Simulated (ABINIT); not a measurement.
# RbH3Pb (Pm-3m): from the cell to the phonon bands

How does RbH3Pb (Pm-3m) vibrate, and is this structure a minimum?

Program: ABINIT 10.8.3. Level of theory: DFT PBE, scalar-relativistic, plane waves, PseudoDojo norm-conserving pseudopotentials. Results are calculated unless marked as measured.

The structure was built from a prototype and need not be the compound's stable phase.

## Step 1: Set-up

It takes space group Pm-3m (No. 221, cubic). The conventional cell has a = 5.025 Å, b = 5.025 Å, c = 5.025 Å, α = 90.00°, β = 90.00°, γ = 90.00°. Rb has 12 H at 3.55 Å nearest. Pb has 6 H at 2.51 Å nearest. H has 2 Pb at 2.51 Å nearest. Farther neighbours are not listed.

## Step 2: A first look

A first run with smearing and empty bands tells whether the crystal has a gap, which decides between fixed occupations and smearing later on.

File probe.abi:

```
# ground state
tolvrs 1.0d-08
prtden 1
prtwf 1
prtpot 1

# basis, mesh and filling
ecut 32.0
ngkpt 4 4 4
nshiftk 1
shiftk 0.0 0.0 0.0
istwfk *1
occopt 7
tsmear 0.005
nband 20
nstep 100
diemac 9.0
prtebands 0
prtgsr 0
useylm 1

# cell and atoms
acell 3*1.0 Angstrom
rprim 
    5.0246 0.0 0.0
    0.0 5.0246 0.0
    0.0 0.0 5.0246
ntypat 3
znucl 37 82 1
natom 5
typat 1 2 3 3 3
xred 
    0.0 0.0 0.0
    0.5 0.5 0.5
    0.5 0.5 0.0
    0.5 0.0 0.5
    0.0 0.5 0.5
pp_dirpath "./pseudo"
pseudos "Rb.upf, Pb.upf, H.upf"
```

Started as:

```console
$ OMP_NUM_THREADS=1 mpirun -n 8 abinit probe.abi > probe.log
```

Numbers of over 12 decimals in the logs are rounded to 6 here.

probe.abo, the main output file:

```text
[banners, grids, parts of the stress and lines that vanish by symmetry left out]
- input  file    -> probe.abi
- output file    -> probe.abo
- root for input  files -> probei
[...]
Symmetries : space group Pm -3 m (#221); Bravais cP (primitive cubic)
[...]
mpw =        7441          nfft =      125000          nkpt =          10
[...]
== DATASET  1 ==================================================================
[...]
-    --> not optimal distribution: autoparal keyword recommended in input file <--
[...]
cutoff_energies: {ecut:  32.0, pawecutdg:  -1.0, }
[...]
ETOT  1  -98.790246492756    -9.879E+01 2.117E-01 1.602E+02
 ETOT  2  -99.093182396765    -3.029E-01 8.051E-03 2.763E+01
 ETOT  3  -99.096889765956    -3.707E-03 6.713E-03 4.272E+00
 ETOT  4  -99.097029379449    -1.396E-04 5.538E-03 1.079E-01
 ETOT  5  -99.097033499025    -4.120E-06 6.437E-04 2.245E-02
[...]
ETOT  9  -99.097034320529    -4.561E-10 1.977E-04 1.765E-07
 ETOT 10  -99.097034320532    -2.714E-12 4.686E-04 2.502E-09
 At SCF step   10       vres2   =  2.50E-09 < tolvrs=  1.00E-08 =>converged.
[...]
sigma(1 1)=  1.12420041E-04  sigma(3 2)=  0.00000000E+00
  sigma(2 2)=  1.12420041E-04  sigma(3 1)=  0.00000000E+00
  sigma(3 3)=  1.12420041E-04  sigma(2 1)=  0.00000000E+00
[...]
convergence: {deltae: -2.714E-12, res2:  2.502E-09, residm:  4.686E-04, diffor: null, }
etotal    :  -9.90970343E+01
[...]
sigma(1 1)=  1.12420041E-04  sigma(3 2)=  0.00000000E+00
  sigma(2 2)=  1.12420041E-04  sigma(3 1)=  0.00000000E+00
  sigma(3 3)=  1.12420041E-04  sigma(2 1)=  0.00000000E+00
[...]
- sigma(1 1)=  3.30751180E+00  sigma(3 2)=  0.00000000E+00
- sigma(2 2)=  3.30751180E+00  sigma(3 1)=  0.00000000E+00
- sigma(3 3)=  3.30751180E+00  sigma(2 1)=  0.00000000E+00
[...]
fcart     -0.0000000000E+00 -0.0000000000E+00 -0.0000000000E+00
           strten      1.1242004124E-04  1.1242004124E-04  1.1242004124E-04
================================================================================

[key lines of the parts left out:]
pressure_GPa:  -3.3075E+00
```

Elapsed: 13 s, on 8 MPI ranks of Arm Neoverse V1, shared host; 1.8 min of CPU time.

This step gave:

```
volume per atom   : 25.37 Å³
pressure          : -3.308 GPa
gap on the k-mesh : 1.140 eV
```

A gap of 1.1 eV opens on this mesh, so the crystal is taken as an insulator; the printed pressure holds the stress of the finite basis too.

## Step 3: Rough relaxation

The typed start is rough, so a first relaxation with smearing and loose thresholds takes it towards rest cheaply.

File prerelax.abi:

```
# relaxation
ionmov 2
optcell 2
dilatmx 1.15
chkdilatmx 0
ntime 40
tolmxf 3.0d-04
tolvrs 1.0d-10
prtwf 0
prtden 0
chksymtnons 0

# basis, mesh and filling
ecut 32.0
ecutsm 3.0
ngkpt 4 4 4
nshiftk 1
shiftk 0.0 0.0 0.0
istwfk *1
occopt 7
tsmear 0.005
nband 20
nstep 100
diemac 9.0
prtebands 0
prtgsr 0
useylm 1

# cell and atoms
acell 3*1.0 Angstrom
rprim 
    5.0246 0.0 0.0
    0.0 5.0246 0.0
    0.0 0.0 5.0246
ntypat 3
znucl 37 82 1
natom 5
typat 1 2 3 3 3
xred 
    0.0 0.0 0.0
    0.5 0.5 0.5
    0.5 0.5 0.0
    0.5 0.0 0.5
    0.0 0.5 0.5
pp_dirpath "./pseudo"
pseudos "Rb.upf, Pb.upf, H.upf"
```

Started as:

```console
$ OMP_NUM_THREADS=1 mpirun -n 8 abinit prerelax.abi > prerelax.log
```

prerelax.abo, the main output file:

```text
[banners, grids, parts of the stress and lines that vanish by symmetry left out]
- input  file    -> prerelax.abi
- output file    -> prerelax.abo
- root for input  files -> prerelaxi
[...]
Symmetries : space group Pm -3 m (#221); Bravais cP (primitive cubic)
[...]
mpw =       11316          nfft =      216000          nkpt =          10
[...]
== DATASET  1 ==================================================================
[...]
-    --> not optimal distribution: autoparal keyword recommended in input file <--
[...]
cutoff_energies: {ecut:  32.0, pawecutdg:  -1.0, }
[...]
ETOT  1  -98.733836265514    -9.873E+01 2.725E-01 2.922E+02
 ETOT  2  -99.092688450484    -3.589E-01 2.854E-03 6.018E+01
 ETOT  3  -99.096790887125    -4.102E-03 1.182E-03 8.239E+00
 ETOT  4  -99.096951697631    -1.608E-04 9.147E-04 2.543E-01
 ETOT  5  -99.096958974032    -7.276E-06 6.222E-04 4.748E-02
[...]
ETOT  9  -99.107674927545     1.037E-12 1.131E-06 5.509E-11
 At SCF step    9       vres2   =  5.51E-11 < tolvrs=  1.00E-10 =>converged.
[...]
sigma(1 1)=  1.41410749E-07  sigma(3 2)=  0.00000000E+00
  sigma(2 2)=  1.41410749E-07  sigma(3 1)=  0.00000000E+00
  sigma(3 3)=  1.41410749E-07  sigma(2 1)=  0.00000000E+00
[...]
convergence: {deltae:  1.037E-12, res2:  5.509E-11, residm:  1.131E-06, diffor: null, }
etotal    :  -9.91076749E+01
[...]
At Broyd/MD step   5, gradients are converged :
[...]
sigma(1 1)=  1.41410749E-07  sigma(3 2)=  0.00000000E+00
  sigma(2 2)=  1.41410749E-07  sigma(3 1)=  0.00000000E+00
  sigma(3 3)=  1.41410749E-07  sigma(2 1)=  0.00000000E+00
[...]
- sigma(1 1)=  4.16044788E-03  sigma(3 2)=  0.00000000E+00
- sigma(2 2)=  4.16044788E-03  sigma(3 1)=  0.00000000E+00
- sigma(3 3)=  4.16044788E-03  sigma(2 1)=  0.00000000E+00
[...]
fcart     -0.0000000000E+00 -0.0000000000E+00 -0.0000000000E+00
           strten      1.4141074921E-07  1.4141074922E-07  1.4141074922E-07
================================================================================

[key lines of the parts left out:]
pressure_GPa:  -4.1604E-03
Total energy (etotal) [Ha]= -9.91076749275454E+01
```

Wall time 87 s (8 MPI ranks); 12 min of CPU time.

Relaxation path:

```tsv
step	energy less that of the first step (eV)	largest force (eV/Å)	volume (Å³)
1	0.0000	0.0000	126.85
2	-0.0255	0.0000	125.59
3	-0.2637	0.0000	96.73
4	-0.2907	0.0000	103.94
5	-0.2916	0.0000	102.82
```

```tsv
conventional cell, symmetrised	before	after	change
a (Å)	5.025	4.685	-6.8 %
b (Å)	5.025	4.685	-6.8 %
c (Å)	5.025	4.685	-6.8 %
volume (Å³/atom)	25.37	20.56	-18.9 %
```

The relaxed structure:

```xyz
5
Lattice="4.6848 0.0000 0.0000 0.0000 4.6848 0.0000 0.0000 0.0000 4.6848" Properties=species:S:1:pos:R:3 pbc="T T T"
Rb    0.0000    0.0000    0.0000
Pb    2.3424    2.3424    2.3424
H     2.3424    2.3424    0.0000
H     2.3424    0.0000    2.3424
H     0.0000    2.3424    2.3424
```

Read from the output:

```
volume per atom   : 20.56 Å³
pressure          : -0.004160 GPa
gap on the k-mesh : 0.4955 eV
```

The volume changes by -18.9 % in this run and stands -18.9 % from the first cell.

## Step 4: Rough relaxation

The cell changed much, so the rough relaxation is repeated on a basis made for the new cell.

prerelax.abi: that of step 3 with these lines changed.

```diff
@@ -31,5 +31,5 @@
 rprim 
-    5.0246 0.0 0.0
-    0.0 5.0246 0.0
-    0.0 0.0 5.0246
+    4.684777483 0.0 0.0
+    0.0 4.684777483 0.0
+    0.0 0.0 4.684777483
 ntypat 3
```

prerelax.abo, the main output file:

```text
[banners, grids, parts of the stress and lines that vanish by symmetry left out]
- input  file    -> prerelax.abi
- output file    -> prerelax.abo
- root for input  files -> prerelaxi
[...]
Symmetries : space group Pm -3 m (#221); Bravais cP (primitive cubic)
[...]
mpw =        9136          nfft =      157464          nkpt =          10
[...]
== DATASET  1 ==================================================================
[...]
-    --> not optimal distribution: autoparal keyword recommended in input file <--
[...]
cutoff_energies: {ecut:  32.0, pawecutdg:  -1.0, }
[...]
ETOT  1  -98.915874305706    -9.892E+01 1.455E-01 2.095E+02
 ETOT  2  -99.105769796509    -1.899E-01 3.842E-03 1.972E+01
 ETOT  3  -99.107605961798    -1.836E-03 1.253E-03 2.425E+00
 ETOT  4  -99.107673339953    -6.738E-05 1.242E-03 3.580E-02
 ETOT  5  -99.107674648069    -1.308E-06 4.943E-04 8.086E-03
[...]
ETOT 10  -99.107674923695     2.899E-12 7.765E-05 2.565E-10
 ETOT 11  -99.107674923693     1.705E-12 4.403E-05 3.312E-12
 At SCF step   11       vres2   =  3.31E-12 < tolvrs=  1.00E-10 =>converged.
[...]
sigma(1 1)=  1.41467818E-07  sigma(3 2)=  0.00000000E+00
  sigma(2 2)=  1.41467818E-07  sigma(3 1)=  0.00000000E+00
  sigma(3 3)=  1.41467818E-07  sigma(2 1)=  0.00000000E+00
[...]
convergence: {deltae:  1.705E-12, res2:  3.312E-12, residm:  4.403E-05, diffor: null, }
etotal    :  -9.91076749E+01
[...]
At Broyd/MD step   1, gradients are converged :
[...]
sigma(1 1)=  1.41467818E-07  sigma(3 2)=  0.00000000E+00
  sigma(2 2)=  1.41467818E-07  sigma(3 1)=  0.00000000E+00
  sigma(3 3)=  1.41467818E-07  sigma(2 1)=  0.00000000E+00
[...]
- sigma(1 1)=  4.16212690E-03  sigma(3 2)=  0.00000000E+00
- sigma(2 2)=  4.16212690E-03  sigma(3 1)=  0.00000000E+00
- sigma(3 3)=  4.16212690E-03  sigma(2 1)=  0.00000000E+00
[...]
fcart     -0.0000000000E+00 -0.0000000000E+00 -0.0000000000E+00
           strten      1.4146781807E-07  1.4146781808E-07  1.4146781808E-07
================================================================================

[key lines of the parts left out:]
pressure_GPa:  -4.1621E-03
Total energy (etotal) [Ha]= -9.91076749236931E+01
```

Wall time 17 s (8 MPI ranks); 2.3 min of CPU time.

Little changed from the start: no atom moved by 0.005 Å and no cell edge by 0.1 %.

This step gave:

```
pressure : -0.004162 GPa
```

The volume changes by +0.0 % in this run and stands -18.9 % from the first cell.

## Step 5: Relaxation

The harmonic expansion needs vanishing forces, and a free crystal bears no stress, so cell and atoms are brought to rest. Stress is more sensitive to the basis than forces are: the last 3 Ha under the cutoff are smoothed with ecutsm, and the cutoff is raised above that of the later runs.

File relax.abi:

```
# relaxation
ionmov 2
optcell 2
dilatmx 1.08
ntime 40
tolmxf 1.0d-05
tolvrs 1.0d-14
prtwf 0
prtden 0
chksymtnons 0

# basis, mesh and filling
ecut 40.0
ecutsm 3.0
ngkpt 4 4 4
nshiftk 1
shiftk 0.0 0.0 0.0
istwfk *1
occopt 1
nband 13
nstep 100
diemac 9.0
prtebands 0
prtgsr 0
useylm 1

# cell and atoms
acell 3*1.0 Angstrom
rprim 
    4.684777486 0.0 0.0
    0.0 4.684777486 0.0
    0.0 0.0 4.684777486
ntypat 3
znucl 37 82 1
natom 5
typat 1 2 3 3 3
xred 
    0.0 0.0 0.0
    0.5 0.5 0.5
    0.5 0.5 0.0
    0.5 0.0 0.5
    0.0 0.5 0.5
pp_dirpath "./pseudo"
pseudos "Rb.upf, Pb.upf, H.upf"
```

Started as:

```console
$ OMP_NUM_THREADS=1 mpirun -n 8 abinit relax.abi > relax.log
```

relax.abo, the main output file:

```text
[banners, grids, parts of the stress and lines that vanish by symmetry left out]
- input  file    -> relax.abi
- output file    -> relax.abo
- root for input  files -> relaxi
[...]
Symmetries : space group Pm -3 m (#221); Bravais cP (primitive cubic)
[...]
mpw =       10635          nfft =      216000          nkpt =          10
[...]
== DATASET  1 ==================================================================
[...]
-    --> not optimal distribution: autoparal keyword recommended in input file <--
[...]
cutoff_energies: {ecut:  40.0, pawecutdg:  -1.0, }
[...]
ETOT  1  -98.076865356558    -9.808E+01 6.340E-01 6.536E+02
 ETOT  2  -99.060963030790    -9.841E-01 1.566E-02 6.493E+02
 ETOT  3  -99.101710698319    -4.075E-02 7.105E-04 1.282E+02
 ETOT  4  -99.107746782257    -6.036E-03 5.103E-04 3.732E+00
 ETOT  5  -99.107859208684    -1.124E-04 3.700E-05 4.037E-01
[...]
At SCF step   27       vres2   =  6.52E-16 < tolvrs=  1.00E-14 =>converged.
[...]
sigma(1 1)=  1.07050772E-07  sigma(3 2)=  0.00000000E+00
  sigma(2 2)=  1.07050772E-07  sigma(3 1)=  0.00000000E+00
  sigma(3 3)=  1.07050772E-07  sigma(2 1)=  0.00000000E+00
[...]
convergence: {deltae:  1.749E-11, res2:  6.518E-16, residm:  1.462E-16, diffor: null, }
etotal    :  -9.91078777E+01
[...]
ETOT  1  -99.107877676386    -9.911E+01 1.547E-12 2.009E-05
[...]
ETOT  7  -99.107877677406    -6.963E-12 6.861E-18 1.348E-13
 ETOT  8  -99.107877677404     1.862E-12 6.394E-19 2.889E-15
 At SCF step    8       vres2   =  2.89E-15 < tolvrs=  1.00E-14 =>converged.
[...]
sigma(1 1)=  9.93613481E-08  sigma(3 2)=  0.00000000E+00
  sigma(2 2)=  9.93613481E-08  sigma(3 1)=  0.00000000E+00
  sigma(3 3)=  9.93613481E-08  sigma(2 1)=  0.00000000E+00
[...]
convergence: {deltae:  1.862E-12, res2:  2.889E-15, residm:  6.394E-19, diffor: null, }
etotal    :  -9.91078777E+01
[...]
At Broyd/MD step   2, gradients are converged :
[...]
sigma(1 1)=  9.93613481E-08  sigma(3 2)=  0.00000000E+00
  sigma(2 2)=  9.93613481E-08  sigma(3 1)=  0.00000000E+00
  sigma(3 3)=  9.93613481E-08  sigma(2 1)=  0.00000000E+00
[...]
- sigma(1 1)=  2.92331179E-03  sigma(3 2)=  0.00000000E+00
- sigma(2 2)=  2.92331179E-03  sigma(3 1)=  0.00000000E+00
- sigma(3 3)=  2.92331179E-03  sigma(2 1)=  0.00000000E+00
[...]
fcart     -0.0000000000E+00 -0.0000000000E+00 -0.0000000000E+00
           strten      9.9361348135E-08  9.9361348139E-08  9.9361348138E-08
================================================================================

[key lines of the parts left out:]
pressure_GPa:  -2.9233E-03
Total energy (etotal) [Ha]= -9.91078776774036E+01
```

The job ended after 37 s (8 MPI ranks).

Little changed from the start: no atom moved by 0.005 Å and no cell edge by 0.1 %.

Numbers from this step:

```
pressure : -0.002923 GPa
```

The volume changes by -0.0 % in this run and stands -18.9 % from the first cell.

## Step 6: Self-consistent run for the response

The response is built on these wavefunctions, so the potential is converged far more tightly than an energy would need.

File gs.abi:

```
# ground state
tolvrs 1.0d-16
prtden 1
prtwf 1
prtpot 1

# basis, mesh and filling
ecut 32.0
ngkpt 4 4 4
nshiftk 1
shiftk 0.0 0.0 0.0
istwfk *1
occopt 1
nband 13
nstep 100
diemac 9.0
prtebands 0
prtgsr 0
useylm 1

# cell and atoms
acell 3*1.0 Angstrom
rprim 
    4.684762444 0.0 0.0
    0.0 4.684762444 0.0
    0.0 0.0 4.684762444
ntypat 3
znucl 37 82 1
natom 5
typat 1 2 3 3 3
xred 
    0.0 0.0 0.0
    0.5 0.5 0.5
    0.5 0.5 0.0
    0.5 0.0 0.5
    0.0 0.5 0.5
pp_dirpath "./pseudo"
pseudos "Rb.upf, Pb.upf, H.upf"
```

Started as:

```console
$ OMP_NUM_THREADS=1 mpirun -n 8 abinit gs.abi > gs.log
```

gs.abo, the main output file:

```text
[banners, grids, parts of the stress and lines that vanish by symmetry left out]
- input  file    -> gs.abi
- output file    -> gs.abo
- root for input  files -> gsi
[...]
Symmetries : space group Pm -3 m (#221); Bravais cP (primitive cubic)
[...]
mpw =        6031          nfft =      110592          nkpt =          10
[...]
== DATASET  1 ==================================================================
[...]
-    --> not optimal distribution: autoparal keyword recommended in input file <--
[...]
cutoff_energies: {ecut:  32.0, pawecutdg:  -1.0, }
[...]
ETOT  1  -98.095251536526    -9.810E+01 3.473E-01 3.557E+02
 ETOT  2  -99.049312325263    -9.541E-01 4.302E-02 3.723E+02
 ETOT  3  -99.099316978958    -5.000E-02 5.037E-02 7.407E+01
 ETOT  4  -99.107327471752    -8.010E-03 1.183E-03 1.478E+00
 ETOT  5  -99.107235761558     9.171E-05 1.545E-03 5.014E+00
[...]
ETOT 29  -99.107751966384    -4.889E-12 1.949E-17 5.188E-16
 ETOT 30  -99.107751966377     6.551E-12 1.474E-18 3.578E-17
 At SCF step   30       vres2   =  3.58E-17 < tolvrs=  1.00E-16 =>converged.
[...]
sigma(1 1)=  1.44954064E-06  sigma(3 2)=  0.00000000E+00
  sigma(2 2)=  1.44954064E-06  sigma(3 1)=  0.00000000E+00
  sigma(3 3)=  1.44954064E-06  sigma(2 1)=  0.00000000E+00
[...]
convergence: {deltae:  6.551E-12, res2:  3.578E-17, residm:  1.474E-18, diffor: null, }
etotal    :  -9.91077520E+01
[...]
sigma(1 1)=  1.44954064E-06  sigma(3 2)=  0.00000000E+00
  sigma(2 2)=  1.44954064E-06  sigma(3 1)=  0.00000000E+00
  sigma(3 3)=  1.44954064E-06  sigma(2 1)=  0.00000000E+00
[...]
- sigma(1 1)=  4.26469580E-02  sigma(3 2)=  0.00000000E+00
- sigma(2 2)=  4.26469580E-02  sigma(3 1)=  0.00000000E+00
- sigma(3 3)=  4.26469580E-02  sigma(2 1)=  0.00000000E+00
[...]
fcart     -0.0000000000E+00 -0.0000000000E+00 -0.0000000000E+00
           strten      1.4495406396E-06  1.4495406396E-06  1.4495406396E-06
================================================================================

[key lines of the parts left out:]
pressure_GPa:  -4.2647E-02
```

It took 16 s on 8 MPI ranks; 2.2 min of CPU time.

This step gave:

* pressure: -0.04265 GPa

The cell stands at -0.043 GPa, close enough for phonons.

## Step 7: Empty bands

Empty bands on the ground state's density check that the gap assumed so far is there in this cell.

File gap.abi:

```
# empty bands on the ground state's density
iscf -2
getden_filepath "gso_DEN"
tolwfr 1.0d-12
nbdbuf 2
prtwf 0

# basis, mesh and filling
ecut 32.0
ngkpt 4 4 4
nshiftk 1
shiftk 0.0 0.0 0.0
istwfk *1
occopt 1
nband 17
nstep 100
diemac 9.0
prtebands 0
prtgsr 0
useylm 1

# cell and atoms
acell 3*1.0 Angstrom
rprim 
    4.684762444 0.0 0.0
    0.0 4.684762444 0.0
    0.0 0.0 4.684762444
ntypat 3
znucl 37 82 1
natom 5
typat 1 2 3 3 3
xred 
    0.0 0.0 0.0
    0.5 0.5 0.5
    0.5 0.5 0.0
    0.5 0.0 0.5
    0.0 0.5 0.5
pp_dirpath "./pseudo"
pseudos "Rb.upf, Pb.upf, H.upf"
```

Started as:

```console
$ OMP_NUM_THREADS=1 mpirun -n 8 abinit gap.abi > gap.log
```

gap.abo, the main output file:

```text
[banners, grids, parts of the stress and lines that vanish by symmetry left out]
- input  file    -> gap.abi
- output file    -> gap.abo
- root for input  files -> gapi
[...]
Symmetries : space group Pm -3 m (#221); Bravais cP (primitive cubic)
[...]
mpw =        6031          nfft =      110592          nkpt =          10
[...]
== DATASET  1 ==================================================================
[...]
-    --> not optimal distribution: autoparal keyword recommended in input file <--
[...]
cutoff_energies: {ecut:  32.0, pawecutdg:  -1.0, }
[...]
-outvars: echo values of variables after computation
            acell      1.8897261259E+00  1.8897261259E+00  1.8897261259E+00 Bohr
================================================================================
```

Elapsed: 7.2 s, on 8 MPI ranks.

Read from the output:

* gap on the k-mesh: 0.4958 eV

In this cell the gap on the mesh is 0.50 eV, direct, so fixed occupations hold.

(Part 1 of 4 ends here.)

[Host names and launcher messages were left out of these logs when they were recorded.]

[Logs are printed without paths, hosts, clocks, repeated set-up lines and the standing remarks that a program may print on its own settings, such as how far it seeks lower states.]

[Hosts, paths, dates, database ids (printed as entryN), source tags and the programs' standing remarks are cut or masked in the printed files.]
